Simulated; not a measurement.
## Stretching the Zn chain started as a zigzag

Aim: how do moment and conductance of the Zn chain started as a zigzag follow its length?

Main program and level: unnamed code; DFT PBE, plane waves, PAW; relaxation of a chain's period, in the first sound run; inputs show where later runs differ.

## 1. Starting point

The cell holds 2 atoms: 2 Zn. Its edges and angles: a = 9.000 Å, b = 7.500 Å, c = 4.093 Å, α = 90.0°, β = 90.0°, γ = 90.0°. Vacuum lies along a and b. The structure's axis is c.

Structure file:

```cif
data_structure
_symmetry_space_group_name_H-M 'P 1'
_symmetry_Int_Tables_number 1
_cell_length_a 9.0000
_cell_length_b 7.5000
_cell_length_c 4.0933
_cell_angle_alpha 90.000
_cell_angle_beta 90.000
_cell_angle_gamma 90.000
_cell_volume 276.30
loop_
_atom_site_label
_atom_site_type_symbol
_atom_site_fract_x
_atom_site_fract_y
_atom_site_fract_z
_atom_site_occupancy
Zn1 Zn 0.43954 0.50000 0.00000 1
Zn2 Zn 0.56046 0.50000 0.50000 1
```

## 2. The relaxed wire

Band widths follow the bond lengths, so the chain is relaxed first. The atoms and the third cell vector are free; the box across stays fixed as vacuum. Moments are seeded so that a magnetic state can form if it lies lower. A Fermi-Dirac smearing is set since the result may be a metal. The pressure printed is a third of the stress's trace over the whole box, vacuum included; only the stress along the axis is relaxed.

input.yaml reads:

```yaml
crystal:
  lattice:
    - [9.0, 0.0, 0.0]
    - [0.0, 7.5, 0.0]
    - [0.0, 0.0, 4.0933450405]
  atoms:
    - { symbol: Zn, position: [0.439542495, 0.5, 0.0], spin: 0.5 }
    - { symbol: Zn, position: [0.560457505, 0.5, 0.5], spin: 0.5 }
magnetization:
  spin_polarized: true
kpoints:
  mp_grid: { grid: [1, 1, 20] }
scf:
  occupations: { method: fermi_dirac, width: 0.05 }
hamiltonian:
  xc: pbe
relax:
  cell: { fix: [a, b, alpha, beta, gamma] }
  max_steps: 60
```

On the command line:

```console
$ dft run input.yaml --threads 4 --pin off --max-ram 8192MiB --backend cpu --events-out ev --progress --plain --runs-dir out
```

Numbers of over 12 decimals in the logs are rounded to 6 here.

The log of the run:

```text
Engine: dft, aarch64-unknown-linux-gnu
Pseudopotentials: kind: paw
Pseudopotential: Zn, paw, valence charge 12, recommended cutoff 420 eV (normal), Zn.paw
Functional definition: PBE
  parameter kappa = 0.804
  parameter beta = 0.066725
  exchange = pbe_x(kappa = kappa, mu = beta*pi^2/3)
  correlation = pbe_c(beta = beta)
Crystal: 2 atoms, lattice volume = 276.301 Å³
Basis set: ecut = 420 eV, 5407 PW (Γ), exchange–correlation on 128×108×60 points (8 copies of the dense FFT grid, shifted against one another)
Bands: 17, of which v1, the nominal top of the filled ones, is band 12 counted from 1 (11 counted from 0)
Symmetry: 8 space group operations
Space group: Pmma (ITA 51), of the structure as read, at distance tolerance 6.5e-5 Å
Magnetic group: BNS 51.289 (UNI 387), of the structure as read, at distance tolerance 6.5e-5 Å
k-points: 11 of 20
Non-local potential: Zn, projectors of the file, l = 0: 2, l = 1: 2, l = 2: 3, l = 3: 1
PAW form: soft (Blöchl's): semilocal exchange-correlation on the pseudo side does not see the compensation charge
PAW one-centre angular grid: Zn, 590 points (default); XC on 64 Gauss nodes
Initial density: superposition of atomic densities (neutral atoms: chi_scale 0, normalization atom)
Starting moments: Σ|m| = 1 μB on 2 of 2 sites
Initial wavefunctions: pseudopotential atomic-orbital guess
Functional: x = pbe(κ = 0.804, μ = 0.219515), c = pbe(β = 0.066725)
iter 1 solved again at ethr=1.01e-3 eV; its pass at ethr=3.10e-3 eV (dr2=2.42e-1 eV) is discarded
SCF iter   1: F=—  HF=-6635.658228 eV  |F-HF|=—  |Δ(HF+E_count)|=         —  Δρ=2.32e-2 (↑2.32e-2 ↓1.55e-2)  dr2=2.56e-1  dr2_m=9.17e-1  M=0.001 μB ∫|m|=0.053 μB  β_m=0.30  ethr=1.01e-3  ⟨swp⟩=1.0  Hψ=2518  notcnv=0
preconditioner: auto → Resta (q_TF=auto, 1.816 Å⁻¹)  ε∞=2.5  [insulator: Δε(μ)=0.647 eV  Ē_g=9.051 eV  σ=0.050 eV  W_gap=1.00  n_scr=30 (ndim 8)  ℏωp=10.9 eV  f_vac=0.706  D(μ)=0.01/eV (n_scr^D=0)  ε∞_Penn≈2.5  vacuum switching on, ρ_ref=5.9e-3 e/Å³]
spin=Collinear: Resta preconditioning applied to the charge; magnetization (m = ρ↑ − ρ↓) channel mixes plain (no charge-response kernel on spin).
SCF iter   2: F=—  HF=-6635.657662 eV  |F-HF|=—  |Δ(HF+E_count)|=   5.66e-4  Δρ=1.48e-2 (↑1.48e-2 ↓1.26e-2)  dr2=7.96e-2  dr2_m=4.64e-1  M=0.000 μB ∫|m|=0.037 μB  β_m=0.30  ethr=1.01e-3  ⟨swp⟩=2.5  Hψ=703  notcnv=0
SCF iter   3: F=—  HF=-6635.665781 eV  |F-HF|=—  |Δ(HF+E_count)|=   8.12e-3  Δρ=9.83e-3 (↑9.83e-3 ↓9.49e-3)  dr2=1.51e-2  dr2_m=2.34e-1  M=0.000 μB ∫|m|=0.028 μB  β_m=0.30  ethr=3.31e-4  ⟨swp⟩=2.0  Hψ=636  notcnv=0  defer=4
SCF iter   4: F=—  HF=-6635.675386 eV  |F-HF|=—  |Δ(HF+E_count)|=   9.60e-3  Δρ=6.96e-3 (↑6.70e-3 ↓6.96e-3)  dr2=1.71e-3  dr2_m=1.18e-1  M=0.000 μB ∫|m|=0.020 μB  β_m=0.30  ethr=6.28e-5  ⟨swp⟩=2.9  Hψ=685  notcnv=0  defer=4
SCF iter   5: F=—  HF=-6635.681256 eV  |F-HF|=—  |Δ(HF+E_count)|=   5.87e-3  Δρ=4.89e-3 (↑4.81e-3 ↓4.89e-3)  dr2=7.71e-5  dr2_m=5.96e-2  M=0.000 μB ∫|m|=0.015 μB  β_m=0.30  ethr=7.11e-6  ⟨swp⟩=2.5  Hψ=700  notcnv=0  defer=4
SCF iter   6: F=—  HF=-6635.684232 eV  |F-HF|=—  |Δ(HF+E_count)|=   2.98e-3  Δρ=3.50e-3 (↑3.40e-3 ↓3.50e-3)  dr2=4.50e-5  dr2_m=3.01e-2  M=0.000 μB ∫|m|=0.011 μB  β_m=0.30  ethr=3.21e-7  ⟨swp⟩=2.0  Hψ=625  notcnv=0  defer=4
SCF iter   7: F=—  HF=-6635.685788 eV  |F-HF|=—  |Δ(HF+E_count)|=   1.56e-3  Δρ=2.47e-3 (↑2.47e-3 ↓2.44e-3)  dr2=1.34e-6  dr2_m=1.53e-2  M=0.000 μB ∫|m|=0.008 μB  β_m=0.30  ethr=1.88e-7  ⟨swp⟩=2.0  Hψ=708  notcnv=0  defer=4
Mixer restart at iter 7: flushing history
spin-set hold released at iteration 7 (site moments contracting): the magnetisation degrees of freedom join the quasi-Newton model from the next iteration; the mixer history was flushed
SCF iter   8: F=—  HF=-6635.686543 eV  |F-HF|=—  |Δ(HF+E_count)|=   7.55e-4  Δρ=1.76e-3 (↑1.76e-3 ↓1.74e-3)  dr2=7.82e-7  dr2_m=7.74e-3  M=0.000 μB ∫|m|=0.006 μB  β_m=0.65  ethr=5.57e-9  ⟨swp⟩=2.0  Hψ=641  notcnv=0  defer=4
SCF iter   9: F=—  HF=-6635.687320 eV  |F-HF|=—  |Δ(HF+E_count)|=   7.77e-4  Δρ=8.54e-6 (↑8.51e-6 ↓8.54e-6)  dr2=3.38e-9  dr2_m=1.83e-7  M=-0.000 μB ∫|m|=0.000 μB  β_m=0.82  ethr=3.26e-9  ⟨swp⟩=3.0  Hψ=905  notcnv=0  defer=4
SCF iter  10: F=—  HF=-6635.687323 eV  |F-HF|=—  |Δ(HF+E_count)|=   2.72e-6  Δρ=3.57e-6 (↑3.57e-6 ↓2.17e-6)  dr2=5.90e-9  dr2_m=1.99e-8  M=-0.000 μB ∫|m|=0.000 μB  β_m=0.91  ethr=1.41e-11  ⟨swp⟩=4.1  Hψ=1257  notcnv=0
SCF iter  11: F=—  HF=-6635.687323 eV  |F-HF|=—  |Δ(HF+E_count)|=   8.72e-8  Δρ=2.98e-6 (↑2.91e-6 ↓2.98e-6)  dr2=5.31e-8  dr2_m=2.58e-11  M=-0.000 μB ∫|m|=0.000 μB  β_m=0.62  ethr=1.41e-11  ⟨swp⟩=4.0  Hψ=1171  notcnv=0
SCF iter  12: F=—  HF=-6635.687323 eV  |F-HF|=—  |Δ(HF+E_count)|=   3.27e-8  Δρ=1.68e-7 (↑1.45e-7 ↓1.68e-7)  dr2=5.00e-11  dr2_m=4.56e-11  M=0.000 μB ∫|m|=0.000 μB  β_m=0.81  ethr=1.41e-11  ⟨swp⟩=4.0  Hψ=1151  notcnv=0
SCF iter  13: F=-6635.687323 eV  HF=-6635.687323 eV  |F-HF|=1.09e-11  |Δ(HF+E_count)|=  1.78e-10  Δρ=2.86e-8 (↑2.70e-8 ↓2.86e-8)  dr2=2.32e-12  dr2_m=1.65e-12  M=-0.000 μB ∫|m|=0.000 μB  ethr=1.00e-12  ⟨swp⟩=2.0  Hψ=693  notcnv=0
WARN: the starting moments were not kept: the SCF closed with an absolute magnetisation of 2.1e-6 μB, where they sum to 1 μB in size (2 sites). That is at most 0.1 of that sum. Measured as dr2_m measures the in/out step, that magnetisation stands 3.8e-13 eV from none, at or under the dr2_threshold of 1.0e-7 eV: it is no larger than a step whose dr2_m would equal this threshold. The system may hold no moment; this SCF [...]
SCF 1 converged in 13 iterations: F = -6635.687323 eV  dr2 = 2.32e-12
  greatest PAW one-centre occupation: 0.985 electrons in one spin orbital (limit 2), on the Zn atom at site 1 (counted from 0), in its partial waves of l = 2
relax step   1: F+E_penalty+E_count = -6635.68732320 eV  Δ(F+E_penalty+E_count) = +0.000e0 eV  max|allowed force component| = 1.073e0 eV/Å  Δτ_max = 0.0000 Å  P = +1.167 GPa  Ω = 276.301 Å³  fix = [a, b, alpha, beta, gamma]  reactions: a +0.776, b -0.101 GPa  (13 SCF iters, dr2 threshold 1.00e-7 eV, accepted)
Crystal: 2 atoms, lattice volume = 283.844 Å³
Basis set: ecut = 420 eV, 5533 PW (Γ), exchange–correlation on 128×108×60 points (8 copies of the dense FFT grid, shifted against one another)
Initial density: handed on by an earlier stage of this run
Starting moments: Σ|m| = 1 μB on 2 of 2 sites; this step starts from the density that it was given
Initial wavefunctions: those handed on with the density
iter 1 solved again at ethr=2.15e-5 eV; its pass at ethr=3.10e-3 eV (dr2=5.17e-3 eV) is discarded
[...]
Basis set: ecut = 420 eV, 5997 PW (Γ), exchange–correlation on 128×108×64 points (8 copies of the dense FFT grid, shifted against one another)
Initial wavefunctions: pseudopotential atomic-orbital guess (no wavefunctions were taken with the density)
iter 1 solved again at ethr=4.40e-6 eV; its pass at ethr=3.10e-3 eV (dr2=1.06e-3 eV) is discarded
SCF iter   1: F=—  HF=-6636.055692 eV  |F-HF|=—  |Δ(HF+E_count)|=         —  Δρ=2.87e-4 (↑2.87e-4 ↓2.87e-4)  dr2=6.26e-5  dr2_m=2.34e-12  M=0.000 μB ∫|m|=0.000 μB  β_m=0.30  ethr=4.40e-6  ⟨swp⟩=2.1  Hψ=2740  notcnv=0
preconditioner: auto → Resta (q_TF=auto, 1.783 Å⁻¹)  ε∞=2.4  [insulator: Δε(μ)=1.752 eV  Ē_g=8.713 eV  σ=0.050 eV  W_gap=1.00  n_scr=34 (ndim 8)  ℏωp=10.4 eV  f_vac=0.694  D(μ)=0.00/eV (n_scr^D=0)  ε∞_Penn≈2.4  vacuum switching on, ρ_ref=5.5e-3 e/Å³]
spin=Collinear: Resta preconditioning applied to the charge; magnetization (m = ρ↑ − ρ↓) channel mixes plain (no charge-response kernel on spin).
SCF iter   2: F=—  HF=-6636.067969 eV  |F-HF|=—  |Δ(HF+E_count)|=   1.23e-2  Δρ=2.00e-4 (↑2.00e-4 ↓2.00e-4)  dr2=1.70e-5  dr2_m=1.51e-12  M=0.000 μB ∫|m|=0.000 μB  β_m=0.46  ethr=2.61e-7  ⟨swp⟩=2.8  Hψ=668  notcnv=0
SCF iter   3: F=—  HF=-6636.082042 eV  |F-HF|=—  |Δ(HF+E_count)|=   1.41e-2  Δρ=6.86e-5 (↑6.86e-5 ↓6.86e-5)  dr2=3.82e-6  dr2_m=4.64e-13  M=0.000 μB ∫|m|=0.000 μB  β_m=0.72  ethr=7.10e-8  ⟨swp⟩=3.0  Hψ=767  notcnv=0
SCF iter   4: F=—  HF=-6636.084055 eV  |F-HF|=—  |Δ(HF+E_count)|=   2.01e-3  Δρ=1.66e-5 (↑1.66e-5 ↓1.66e-5)  dr2=2.18e-6  dr2_m=8.64e-14  M=0.000 μB ∫|m|=0.000 μB  β_m=0.67  ethr=1.59e-8  ⟨swp⟩=2.9  Hψ=758  notcnv=0
SCF iter   5: F=—  HF=-6636.084154 eV  |F-HF|=—  |Δ(HF+E_count)|=   9.86e-5  Δρ=7.42e-6 (↑7.42e-6 ↓7.42e-6)  dr2=5.09e-7  dr2_m=3.17e-14  M=0.000 μB ∫|m|=0.000 μB  β_m=0.62  ethr=9.08e-9  ⟨swp⟩=2.0  Hψ=732  notcnv=0
SCF iter   6: F=—  HF=-6636.084176 eV  |F-HF|=—  |Δ(HF+E_count)|=   2.15e-5  Δρ=1.30e-6 (↑1.30e-6 ↓1.30e-6)  dr2=3.00e-8  dr2_m=4.00e-15  M=0.000 μB ∫|m|=0.000 μB  β_m=0.70  ethr=2.12e-9  ⟨swp⟩=2.0  Hψ=686  notcnv=0
SCF iter   7: F=—  HF=-6636.084177 eV  |F-HF|=—  |Δ(HF+E_count)|=   8.93e-7  Δρ=3.28e-7 (↑3.28e-7 ↓3.28e-7)  dr2=1.68e-9  dr2_m=9.10e-16  M=0.000 μB ∫|m|=0.000 μB  β_m=0.85  ethr=1.25e-10  ⟨swp⟩=2.0  Hψ=418  notcnv=0
SCF iter   8: F=—  HF=-6636.084194 eV  |F-HF|=—  |Δ(HF+E_count)|=   1.77e-5  Δρ=1.12e-6 (↑1.12e-6 ↓1.12e-6)  dr2=3.65e-8  dr2_m=3.50e-16  M=0.000 μB ∫|m|=0.000 μB  β_m=0.85  ethr=6.99e-12  ⟨swp⟩=3.8  Hψ=1020  notcnv=0
SCF iter   9: F=—  HF=-6636.084194 eV  |F-HF|=—  |Δ(HF+E_count)|=   1.51e-9  Δρ=1.12e-6 (↑1.12e-6 ↓1.12e-6)  dr2=3.63e-8  dr2_m=6.15e-16  M=0.000 μB ∫|m|=0.000 μB  β_m=0.85  ethr=6.99e-12  ⟨swp⟩=1.0  Hψ=374  notcnv=0
SCF iter  10: F=—  HF=-6636.084194 eV  |F-HF|=—  |Δ(HF+E_count)|=   2.52e-8  Δρ=1.01e-6 (↑1.01e-6 ↓1.01e-6)  dr2=2.85e-8  dr2_m=3.60e-14  M=0.000 μB ∫|m|=0.000 μB  β_m=0.92  ethr=6.99e-12  ⟨swp⟩=2.0  Hψ=418  notcnv=0
SCF iter  11: F=—  HF=-6636.084194 eV  |F-HF|=—  |Δ(HF+E_count)|=   1.45e-8  Δρ=1.07e-6 (↑1.07e-6 ↓1.07e-6)  dr2=3.27e-8  dr2_m=7.34e-16  M=0.000 μB ∫|m|=0.000 μB  β_m=0.96  ethr=6.99e-12  ⟨swp⟩=2.0  Hψ=418  notcnv=0
SCF iter  12: F=—  HF=-6636.084194 eV  |F-HF|=—  |Δ(HF+E_count)|=   3.73e-8  Δρ=9.22e-7 (↑9.22e-7 ↓9.22e-7)  dr2=2.43e-8  dr2_m=2.96e-15  M=0.000 μB ∫|m|=0.000 μB  β_m=0.98  ethr=6.99e-12  ⟨swp⟩=2.0  Hψ=418  notcnv=0
SCF iter  13: F=—  HF=-6636.084194 eV  |F-HF|=—  |Δ(HF+E_count)|=   5.88e-8  Δρ=5.85e-7 (↑5.85e-7 ↓5.84e-7)  dr2=9.64e-9  dr2_m=5.16e-15  M=-0.000 μB ∫|m|=0.000 μB  β_m=0.99  ethr=6.99e-12  ⟨swp⟩=2.0  Hψ=634  notcnv=0
SCF iter  14: F=—  HF=-6636.084194 eV  |F-HF|=—  |Δ(HF+E_count)|=   4.05e-8  Δρ=6.70e-8 (↑6.70e-8 ↓6.68e-8)  dr2=1.34e-10  dr2_m=8.33e-16  M=-0.000 μB ∫|m|=0.000 μB  β_m=0.98  ethr=6.99e-12  ⟨swp⟩=2.0  Hψ=638  notcnv=0
SCF iter  15: F=-6636.084194 eV  HF=-6636.084194 eV  |F-HF|=3.18e-11  |Δ(HF+E_count)|=  4.73e-10  Δρ=1.82e-8 (↑1.82e-8 ↓1.82e-8)  dr2=7.06e-12  dr2_m=6.63e-17  M=0.000 μB ∫|m|=0.000 μB  ethr=1.00e-12  ⟨swp⟩=4.0  Hψ=1616  notcnv=0
the starting moments were not kept: the SCF closed with an absolute magnetisation of 5.5e-9 μB, where they sum to 1 μB in size (2 sites). That is at most 0.1 of that sum. Measured as dr2_m measures the in/out step, that magnetisation stands 1.8e-18 eV from none, at or under the dr2_threshold of 2.0e-11 eV: it is no larger than a step whose dr2_m would equal this threshold.
SCF 9 converged in 15 iterations: F = -6636.084194 eV  dr2 = 7.06e-12
relax step   9: F+E_penalty+E_count = -6636.08419445 eV  Δ(F+E_penalty+E_count) = -2.905e-3 eV  max|allowed force component| = 6.559e-3 eV/Å  Δτ_max = 0.0000 Å  P = +0.007 GPa  Ω = 308.230 Å³  fix = [a, b, alpha, beta, gamma]  reactions: a +0.090, b -0.110 GPa  stress off target by 4.03e-2 GPa on what of the cell is left free  SCF on the basis re-selected at this cell (its energy is not comparable with the rows above)  (15 SCF iters)
basis re-selected at this cell: Δ(F+E_penalty+E_count) = -2.905e-3 eV, ΔP = +0.013 GPa vs the last step (what re-selecting the basis moved, of the pressure what is left beyond the Pulay correction that the steps carried, after the strain that the cell walked since its last selection, with what the two solves' SCF thresholds leave and, on support functions, any second-order correction that the steps lacked; it is no measure of the basis error at this ecutwfc). The dense FFT grid was sized anew with the basis: this SCF ran on 64×54×32 points, the steps before it on 64×54×30, so part of this shift can come from that change (see relax.cell in the input reference). [rest of the remark cut]
SCF converged after 15 iterations
Magnetization: 0.0000 μB (12.0000 up, 12.0000 down)
Absolute magnetization: 0.0000 μB (∫|ρ↑−ρ↓|, with the PAW one-centre terms)
Spin contamination: 0.0000 ħ² per cell (⟨S²⟩ above its minimum at these occupations)
Per-site moments (μB) at R_I (Å): [(-8.2232527984862e-11, 1.154027), (-8.223252691773433e-11, 1.154027)]
Free energy (F): -6636.084194 eV
Harris-Foulkes:  -6636.084194 eV  (|F-HF|=3.18e-11)
Internal energy: -6636.084194 eV  (E = F + TS)
E sigma→0 (E₀):  -6636.084194 eV
Entropy (-TS):   -0.000000 eV (-0.000 meV/atom)
Fermi energy:    -2.038051 eV
--- Per-component energies (eV) ---
  E_band       = -197.518934
  E_kinetic    = 258.126054
  E_local      = -6479.262657  (includes V_loc(G=0)·N_el)
  E_nonlocal   = 1223.816565
  E_hartree    = 2841.907571
  E_xc         = -270.575167
  E_vxc        = -97.899360  (∫ρ·V_xc dr)
  E_paw        = -3650.974219  (= ΣΔE_a)
  E_vpaw       = -786.114022  (= ΣTr[D̂ρ^β])
  E_aug_tail   = -0.000715  (compensation charges beyond the density's cutoff)
  E_ewald      = -559.121627
  E_smearing   = -0.000000  (= −TS)
  E_closure    = -0.000000  (closes the sum)
  Σ components = -6636.084194   (vs F -6636.084194, Δ=0.00e0)
--- Forces (eV/Å), atoms counted from 1 ---
  atom   1  Zn    -0.00655915     0.00000000     0.00000000
  atom   2  Zn     0.00655915    -0.00000000    -0.00000000
  max |Σ_I F_I| component: 5.05e-29 eV/Å
--- Stress (GPa, compression-positive) ---
        0.089878      -0.000000      -0.000000
       -0.000000      -0.110229      -0.000000
       -0.000000      -0.000000       0.040343
  P = ⅓ Tr σ = 0.0067 GPa (0.067 kbar)
--- Relaxed structure (8 steps of the walk, 8 accepted, 1 SCFs on fresh bases) ---
  F+E_penalty+E_count = -6636.08419445 eV   max|allowed force component| = 6.559e-3 eV/Å   (the final SCF, on the basis selected at the relaxed cell)
  cell:  # Å, volume = 308.2301 Å³
    - [9.0, 0, 0]
    - [0, 7.5, 0]
    - [0, 0, 4.566372]
  atoms:
    - { symbol: Zn, position: [0.410181, 0.5, 0] }
    - { symbol: Zn, position: [0.589819, 0.5, 0.500000] }
```

Wall time 16 s (4 threads of Arm Neoverse V2, shared host); peak memory 0.58 GiB; 61 s of CPU time.

The steps of the relaxation:

```csv
step,energy less that of the first step (eV),largest force component (eV/Å),pressure (GPa),volume (Å³)
1,0.0000,1.0734,1.17,276.30
2,-0.1732,0.6924,0.76,283.84
3,-0.3374,0.2650,0.29,297.42
4,-0.3911,0.0405,0.04,311.23
5,-0.3935,0.0042,-0.02,312.42
6,-0.3936,0.0001,-0.01,311.93
7,-0.3937,0.0021,-0.01,311.20
8,-0.3940,0.0059,-0.01,308.23
9*,-0.3969,0.0066,0.01,308.23
```

Relaxation steps marked * repeat the geometry before them on a plane-wave basis chosen anew for their cell, so energy and pressure can jump there.

Forces are held to the 8 operations that the run works with; a distortion that breaks them can't arise in this run.

```csv
cell as run,before,after,change
c (Å),4.093,4.566,+11.6 %
```

The atoms that moved most (Å, along periodic axes as changes of fractional coordinates times the final cell, across vacuum about the mean position):

```csv
atom,dx,dy,dz,length
Zn1,-0.264,0.000,0.000,0.264
Zn2,0.264,0.000,0.000,0.264
```

The relaxed structure:

```xyz
2
Lattice="9.0000 0.0000 0.0000 0.0000 7.5000 0.0000 0.0000 0.0000 4.5664" Properties=species:S:1:pos:R:3
Zn    3.6916    3.7500    0.0000
Zn    5.3084    3.7500    2.2832
```

This step gave:

* cell length along the wire: 4.566 Å

The cell's length comes to 4.566 Å with no moment.

[end of part 1 of 4]

[Logs are printed without paths, hosts, clocks, repeated set-up lines and the standing remarks that a program may print on its own settings, such as how far it seeks lower states.]

[Hosts, paths, dates, database ids (printed as entryN), source tags and the programs' standing remarks are cut or masked in the printed files.]
